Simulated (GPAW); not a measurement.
## A GW chain in GPAW: TlTe (GaSe-type monolayer)

Wanted: ground state, empty states, screening and self-energy for TlTe (GaSe-type monolayer).

Program: GPAW 26.7.0. Level of theory: LDA and many-body steps on it, plane waves. Results are calculated unless marked as measured.

**1. Starting point**

The cell holds 4 atoms: 2 Tl and 2 Te. Its edges and angles: a = 4.403 Å, b = 4.403 Å, c = 16.200 Å, α = 90.0°, β = 90.0°, γ = 120.0°. Vacuum lies along c.

The start is a generated structure, not a measured one. Spin-orbit coupling is left out unless a step names it.

**2. Relaxation**

This step: GPAW 26.7.0; DFT, LDA, plane waves, PAW.

Gaps follow bond lengths, so the structure is brought to rest first.

Contents of run.py:

```python
import json
import numpy as np
from gpaw.mpi import world
from ase import Atoms
from ase.constraints import FixSymmetry
from ase.filters import FrechetCellFilter
from ase.optimize import BFGS
from gpaw import GPAW, PW, FermiDirac

atoms = Atoms(['Tl', 'Tl', 'Te', 'Te'],
    cell=[[4.4031440000, 0.0000000000, 0.0000000000],
      [-2.2015720000, 3.8132345605, 0.0000000000],
      [0.0000000000, 0.0000000000, 16.2000000000]],
    scaled_positions=[[0.3333333333, 0.6666666667, 0.5895061728],
      [0.3333333333, 0.6666666667, 0.4104938272],
      [0.6666666667, 0.3333333333, 0.6617565433],
      [0.6666666667, 0.3333333333, 0.3382434567]],
    pbc=(True, True, False))
atoms.set_constraint(FixSymmetry(atoms))
atoms.calc = GPAW(mode=PW(550),
    xc='LDA',
    kpts={'size': (6, 6, 1), 'gamma': True},
    occupations=FermiDirac(0.02),
    convergence={'density': 1e-5},
    txt='relax.txt')
steps = []
opt = BFGS(FrechetCellFilter(atoms, mask=[1, 1, 0, 0, 0, 1]), logfile='bfgs.log')
opt.attach(lambda: steps.append([atoms.get_potential_energy(), atoms.cell[:], atoms.positions.copy(), atoms.get_forces()]))
converged = opt.run(fmax=0.03, steps=50)
res = {'converged': bool(converged), 'steps': steps, 'cell': atoms.cell[:], 'frac': atoms.get_scaled_positions()}

if world.rank == 0:
    with open('result.json', 'w') as f:
        json.dump(res, f, default=lambda x: x.tolist())
```

Started as:

```
$ mpirun -n 4 gpaw python run.py
```

Numbers of over 12 decimals in the logs are rounded to 6 here.

The program printed:

```text
Step     Time          Energy          fmax
BFGS:    0       -14.016648        1.150647
BFGS:    1       -14.070349        0.907441
BFGS:    2       -14.150564        0.220052
[...]
BFGS:    8       -14.186483        0.034501
BFGS:    9       -14.186739        0.005318
```

Wall time 77 s (4 MPI ranks of Arm Neoverse V2, shared host); peak memory 1.2 GiB.

The steps of the relaxation:

```csv
step,energy less that of the first step (eV),largest force (eV/Å)
1,0.0000,1.1506
2,-0.0541,0.9074
3,-0.1345,0.1626
4,-0.1369,0.1618
5,-0.1404,0.1908
6,-0.1508,0.2221
7,-0.1623,0.2543
8,-0.1689,0.1437
9,-0.1704,0.0345
10,-0.1706,0.0037
```

The atoms that moved most (Å):

```csv
atom,dx,dy,dz,length
Te4,0.000,0.000,-0.161,0.161
Te3,0.000,0.000,0.161,0.161
Tl2,0.000,0.000,0.059,0.059
Tl1,0.000,0.000,-0.059,0.059
```

Final coordinates:

```cif
data_structure
_symmetry_space_group_name_H-M 'P 1'
_symmetry_Int_Tables_number 1
_cell_length_a 4.3228
_cell_length_b 4.3228
_cell_length_c 16.2000
_cell_angle_alpha 90.000
_cell_angle_beta 90.000
_cell_angle_gamma 120.000
_cell_volume 262.16
loop_
_atom_site_label
_atom_site_type_symbol
_atom_site_fract_x
_atom_site_fract_y
_atom_site_fract_z
_atom_site_occupancy
Tl1 Tl 0.33333 0.66667 0.58586 1
Tl2 Tl 0.33333 0.66667 0.41414 1
Te3 Te 0.66667 0.33333 0.67171 1
Te4 Te 0.66667 0.33333 0.32829 1
```

**3. Ground state**

The ground-state density comes first.

Contents of run.py:

```python
import json
import numpy as np
from gpaw.mpi import world
from ase import Atoms
from gpaw import GPAW, PW, FermiDirac

atoms = Atoms(['Tl', 'Tl', 'Te', 'Te'],
    cell=[[4.3227720142, 0.0000000000, 0.0000000000],
      [-2.1613860071, 3.7436303791, 0.0000000000],
      [0.0000000000, 0.0000000000, 16.2000000000]],
    scaled_positions=[[0.3333333333, 0.6666666667, 0.5858598458],
      [0.3333333333, 0.6666666667, 0.4141401542],
      [0.6666666667, 0.3333333333, 0.6717091455],
      [0.6666666667, 0.3333333333, 0.3282908545]],
    pbc=(True, True, False))
calc = GPAW(mode=PW(450),
    xc='LDA',
    kpts={'size': (9, 9, 1), 'gamma': True},
    occupations=FermiDirac(0.001),
    nbands=-8,
    convergence={'density': 1e-6, 'bands': -3},
    maxiter=100,
    txt='gs.txt')
atoms.calc = calc
res = {'energy': atoms.get_potential_energy()}
kpts = calc.get_ibz_k_points()
res['kpts'] = kpts
res['eigenvalues'] = [calc.get_eigenvalues(kpt=k) for k in range(len(kpts))]
res['n_electrons'] = calc.get_number_of_electrons()
calc.write('gs.gpw')

if world.rank == 0:
    with open('result.json', 'w') as f:
        json.dump(res, f, default=lambda x: x.tolist())
```

Started as:

```
$ mpirun -n 4 gpaw python run.py
```

The program printed:

```text
__  _  _
 | _ |_)|_||  |
 |__||  | ||/\| - 26.7.0

Input parameters:
  mode=PW(ecut=450.000000),
  convergence={'density': 1e-06, 'bands': -3},
  kpts=MonkhorstPack(size=(9, 9, 1), gamma=True),
  maxiter=100,
  nbands=-8,
  occupations=Occupations(name='fermi-dirac', width=0.001, fixmagmom=False),
  xc=XC(name='LDA')
  [... matrices ...]
Diagonalizing LCAO Hamiltonian
Converting LCAO to pw mode

            Te
        Tl

        Tl

            Te

Atoms  # Å, Bohr magnetons
|   | symbol |         x |        y |         z |    initial magnetic moments |
| 0 |     Tl | -0.000000 | 2.495754 |  9.490930 | ( 0.0000,  0.0000,  0.0000) |
| 1 |     Tl | -0.000000 | 2.495754 |  6.709070 | ( 0.0000,  0.0000,  0.0000) |
| 2 |     Te |  2.161386 | 1.247877 | 10.881688 | ( 0.0000,  0.0000,  0.0000) |
| 3 |     Te |  2.161386 | 1.247877 |  5.318312 | ( 0.0000,  0.0000,  0.0000) |

Unit cell  # Å
| periodic |         x |        y |         z |   lengths |     angles |
|      yes |  4.322772 | 0.000000 |  0.000000 |  4.322772 |  90.000000 |
|      yes | -2.161386 | 3.743630 |  0.000000 |  4.322772 |  90.000000 |
|       no |  0.000000 | 0.000000 | 16.200000 | 16.200000 | 120.000000 |

Number of symmetries: 12
Symmetry operations  # r_c * U_cc + t_c -> r_c
|    | kind |            matrix            |
|  0 |  σ   |  1, 1, 0,  0,-1, 0,  0, 0, 1 |
|  1 |  C2  |  1, 1, 0,  0,-1, 0,  0, 0,-1 |
|  2 |  E   |  1, 0, 0,  0, 1, 0,  0, 0, 1 |
|  3 |  σ   |  1, 0, 0,  0, 1, 0,  0, 0,-1 |
|  4 |  C3  |  0, 1, 0, -1,-1, 0,  0, 0, 1 |
|  5 |  S3  |  0, 1, 0, -1,-1, 0,  0, 0,-1 |
|  6 |  σ   |  0,-1, 0, -1, 0, 0,  0, 0, 1 |
|  7 |  C2  |  0,-1, 0, -1, 0, 0,  0, 0,-1 |
|  8 |  σ   | -1, 0, 0,  1, 1, 0,  0, 0, 1 |
|  9 |  C2  | -1, 0, 0,  1, 1, 0,  0, 0,-1 |
| 10 |  C3  | -1,-1, 0,  1, 0, 0,  0, 0, 1 |
| 11 |  S3  | -1,-1, 0,  1, 0, 0,  0, 0,-1 |

BZ-sampling:
  Number of BZ points: 81
  Number of IBZ points: 12

  Monkhorst-Pack size: [9, 9, 1]
  Monkhorst-Pack shift: [0, 0, 0]

K-points  # in reciprocal-cell coordinates
|     |                                coordinates |     weight |
|   0 | (  0.00000000,   0.00000000,   0.00000000) | 0.01234568 |
|   1 | (  0.11111111,   0.00000000,   0.00000000) | 0.07407407 |
|   2 | (  0.22222222,  -0.11111111,   0.00000000) | 0.07407407 |
|   3 | (  0.22222222,   0.00000000,   0.00000000) | 0.07407407 |
|   4 | (  0.33333333,  -0.11111111,   0.00000000) | 0.14814815 |
|   5 | (  0.33333333,   0.00000000,   0.00000000) | 0.07407407 |
|   6 | (  0.33333333,   0.33333333,   0.00000000) | 0.02469136 |
|   7 | (  0.44444444,  -0.22222222,   0.00000000) | 0.07407407 |
|   8 | (  0.44444444,  -0.11111111,   0.00000000) | 0.14814815 |
|   9 | (  0.44444444,   0.00000000,   0.00000000) | 0.07407407 |
| ... |                                            |            |
|  11 | (  0.44444444,   0.44444444,   0.00000000) | 0.07407407 |

Plane wave coefficients: 5711
Cutoff: 450.000000 eV

Spin-components: 1 (collinear spins)
Bands:           27
Projectors:      22
Spin-degeneracy: 2
Datatype:        complex128

  Storage: CPU
  Wave functions: 29_502_144 bytes (7_375_536 per core)
  Projectors: 26_224_128 bytes (6_556_032 per core)
  [... matrices ...]
Parallelization:
  kpt:    4
  domain: 1
  band:   1

Density:
  Valence electrons: 38.0
  Components: 1
  Grid points: [24 24 80]
  Charge: 0.0  # |e|

Potential:
  Grid points: [24 24 80]

species:
  Tl:
    name:    Thallium
    Z:       81.0
    valence: 13
    core:    68
    charge:  0.0  # [|e|]
    compensation charges:
      type: gauss
      rc: 0.38  # [Å]
      lmax: 2
    cutoffs:
      filter: 2.11  # [Å]
      core: 2.55  # [Å]
    projectors
    | kind |    occ | energy [eV] | rcut [Å] |
    |   6s |  2.000 |      -9.777 |    1.212 |
    |   6p |  1.000 |      -2.584 |    1.270 |
    |   5d | 10.000 |     -15.654 |    1.191 |
    |    s |        |      17.435 |    1.212 |
    |    p |        |      24.627 |    1.270 |
    |    d |        |      11.557 |    1.191 |

    Using partial waves for Tl as LCAO basis

  Te:
    name:    Tellurium
    Z:       52.0
    valence: 6
    core:    46
    charge:  0.0  # [|e|]
    compensation charges:
      type: gauss
      rc: 0.36  # [Å]
      lmax: 2
    cutoffs:
      filter: 2.09  # [Å]
      core: 3.17  # [Å]
    projectors
    | kind |    occ | energy [eV] | rcut [Å] |
    |   5s |  2.000 |     -15.337 |    1.180 |
    |   5p |  4.000 |      -6.113 |    1.196 |
    |    s |        |      11.875 |    1.180 |
    |    p |        |      21.098 |    1.196 |
    |    d |        |       0.000 |    1.238 |

    Using partial waves for Te as LCAO basis

Reference energy: -1468770.667322  # eV

eigensolver:
  PPCG
  Converge bands: -3
  niter=2

density mixing:
  MSR1-Mixer
  Pratt-step length: 0.05
  Maximum mixing coefficient: 0.75
  Old densities: 10
  SVD Regularization: 0.005
  Good broyden scale: 1.0
  Trust region scale: 1.0
  Backstep threshold: 4.0
  History deletion threshold: 6.0
  Fourier metric: weight=20.0, sigma=0.015

occupation numbers:
  Fermi-Dirac:
    width: 0.0010  # eV

poisson solver:
  ecut: 3600.000000  # eV

xc functional:
  name: None

Initialization done in: 0.883 s

convergence criteria:
- Maximum integral of absolute [dens]ity change: 1e-06 electrons / valence electron
- Maximum [total energy] change in last 3 cyles: 0.0005 eV / valence electron
- Maximum integral of absolute [eigenst]ate change: 4e-08 eV^2 / valence electron
maximum number of iterations: 100

SCF iterations
|iter     |     time |      energy | eigst |  dens |
|iter:   1|  |  -14.313587 | +0.36 |       |
|iter:   2|  |  -14.287644 | -1.21 | -1.35 |
|iter:   3|  |  -14.163769 | -1.36 | -1.38 |
|iter:   4|  |  -14.128020 | -1.59 | -1.71 |
|iter:   5|  |  -14.117200 | -2.64 | -1.99 |
|iter:   6|  |  -14.115750c| -3.42 | -2.35 |
|iter:   7|  |  -14.115794c| -4.96 | -3.12 |
|iter:   8|  |  -14.115800c| -5.80 | -3.70 |
|iter:   9|  |  -14.115800c| -6.77 | -4.48 |
|iter:  10|  |  -14.115800c| -7.57c| -4.87 |
|iter:  11|  |  -14.115800c| -7.83c| -5.43 |
|iter:  12|  |  -14.115800c| -8.22c| -5.93 |
|iter:  13|  |  -14.115800c| -8.74c| -6.46c|

Converged in 13 steps
SCF loop duration: 8.849 s (0.681 s/step)
Energy contributions relative to reference atoms: (reference = -1468770.667322)
  [... matrices ...]
Energy contributions:
  Kinetic:          24.516289
  Coulomb:         -22.899462
  Zero:              0.427598
  External:          0.000000
  Xc:              -16.160226
  Entropy:          -0.000000
  Spinorbit:         0.000000
  ----------------------------
  Free energy:     -14.115800
  Extrapolated:    -14.115800

dipole moment: (0.197968, -0.114436, -0.000453)  # |e|*Ang

Fermi level: 0.113
Eigenvalues  # (at kpt = [0.000, 0.000, 0.000])
| band index |      eig [eV] | occ [0-2] |
|          0 |       -11.955 |     2.000 |
|        ... |               |           |
|         11 |       -10.742 |     2.000 |
|         12 |        -6.369 |     2.000 |
|         13 |        -4.006 |     2.000 |
|         14 |        -0.613 |     2.000 |
|         15 |        -0.613 |     2.000 |
|         16 |        -0.456 |     2.000 |
|         17 |        -0.456 |     2.000 |
|         18 |        -0.446 |     2.000 |
|         19 |         0.469 |     0.000 |
|         20 |         1.663 |     0.000 |
|         21 |         3.614 |     0.000 |
|         22 |         3.614 |     0.000 |
|         23 |         4.592 |     0.000 |
|         24 |         4.894 |     0.000 |
|         25 |         4.894 |     0.000 |
|         26 |         4.993 |     0.000 |

Gap: 0.837 eV
Transition (v -> c):
  (s=0, k=1, n=18, [0.11, 0.00, 0.00]) -> (s=0, k=0, n=19, [0.00, 0.00, 0.00])
Direct/indirect transitions are different
Direct gap: 0.915 eV
Transition at: (s=0, k=0, n=18, [0.00, 0.00, 0.00])
vacuum-level: 5.230  # V
# Writing to gs.gpw (mode='')
  [... matrices ...]
```

Wall time 11 s (4 MPI ranks); peak memory 0.85 GiB; 45 s of CPU time.

This step gave:

* total energy: -14.12 eV
* gap: 0.8372 eV
* k of the valence top: 0.1111, 0, 0
* k of the conduction bottom: 0, 0, 0
* least direct gap: 0.9147 eV

The gap is indirect, with the least direct gap 0.08 eV higher.

**4. Empty states on the mesh, 6×6×1 mesh, 286 bands**

The sums over transitions need many empty states on a uniform mesh; this step solves for them.

Contents of run.py:

```python
import json
import numpy as np
from gpaw.mpi import world
from gpaw import GPAW

calc = GPAW('gs.gpw').fixed_density(kpts={'size': (6, 6, 1), 'gamma': True},
    nbands=333,
    convergence={'bands': 286},
    txt='nscf.txt')
calc.write('full.gpw', mode='all')
res = {}
kpts = calc.get_ibz_k_points()
res['kpts'] = kpts
res['eigenvalues'] = [calc.get_eigenvalues(kpt=k) for k in range(len(kpts))]
res['n_electrons'] = calc.get_number_of_electrons()

if world.rank == 0:
    with open('result.json', 'w') as f:
        json.dump(res, f, default=lambda x: x.tolist())
```

Started as:

```
$ mpirun -n 4 gpaw python run.py
```

The program printed:

```text
Diagonalizing LCAO Hamiltonian
Converting LCAO to pw mode
convergence criteria:
- Maximum integral of absolute [eigenst]ate change: 4e-08 eV^2 / valence electron
maximum number of iterations: 100

SCF iterations
|iter     |     time |      energy | eigst |  dens |
|iter:   1|  |             | +4.31 |       |
|iter:   2|  |             | +3.12 |       |
|iter:   3|  |             | +2.02 |       |
[...]
|iter:  19|  |             | -6.96 |       |
|iter:  20|  |             | -7.17 |       |
|iter:  21|  |             | -7.44c|       |
SCF steps: 21
  __  _  _
 | _ |_)|_||  |
 |__||  | ||/\| - 26.7.0

Input parameters:
  mode=PW(ecut=450.000000),
  convergence={'bands': 286},
  gpts=array([24, 24, 80]),
  kpts=MonkhorstPack(size=(6, 6, 1), gamma=True),
  maxiter=100,
  nbands=333,
  occupations=Occupations(name='fermi-dirac', width=0.001, fixmagmom=False),
  parallel={},
  xc=XC(name='LDA')
# Writing to full.gpw (mode='all')
  [... matrices ...]

timing:  # [seconds]
  Total: 0.077  # ━━━━━━━━━━━━━━━━━━━━━━━━━━━━━━━━━━━━━━━━━━━━━━━━━━━━━━━━━━━
```

Wall time 3.4 min (4 MPI ranks); peak memory 1.5 GiB; 14 min of CPU time.

Numbers from this step:

- gap: 0.8692 eV
- k of the valence top: 0.1667, 0, 0
- k of the conduction bottom: 0, 0, 0
- least direct gap: 0.9147 eV
- k points computed: 7
- lowest point of the top converged band, above the valence top: 56.3611 eV

On this mesh the gap is 0.869 eV. The earlier step found 0.837 eV, so this mesh misses an edge.

(Part 1 of 2 ends here.)

[Paths, hosts, dates, memory and timing lines, banners, echoed tables and standing remarks are left out of the program output.]

[Logs are printed without paths, hosts, clocks, repeated set-up lines and the standing remarks that a program may print on its own settings, such as how far it seeks lower states.]

[Runs of the session that timed out or met a known fault of the program may be left out.]

[Hosts, paths, dates, database ids (printed as entryN), source tags and the programs' standing remarks are cut or masked in the printed files.]
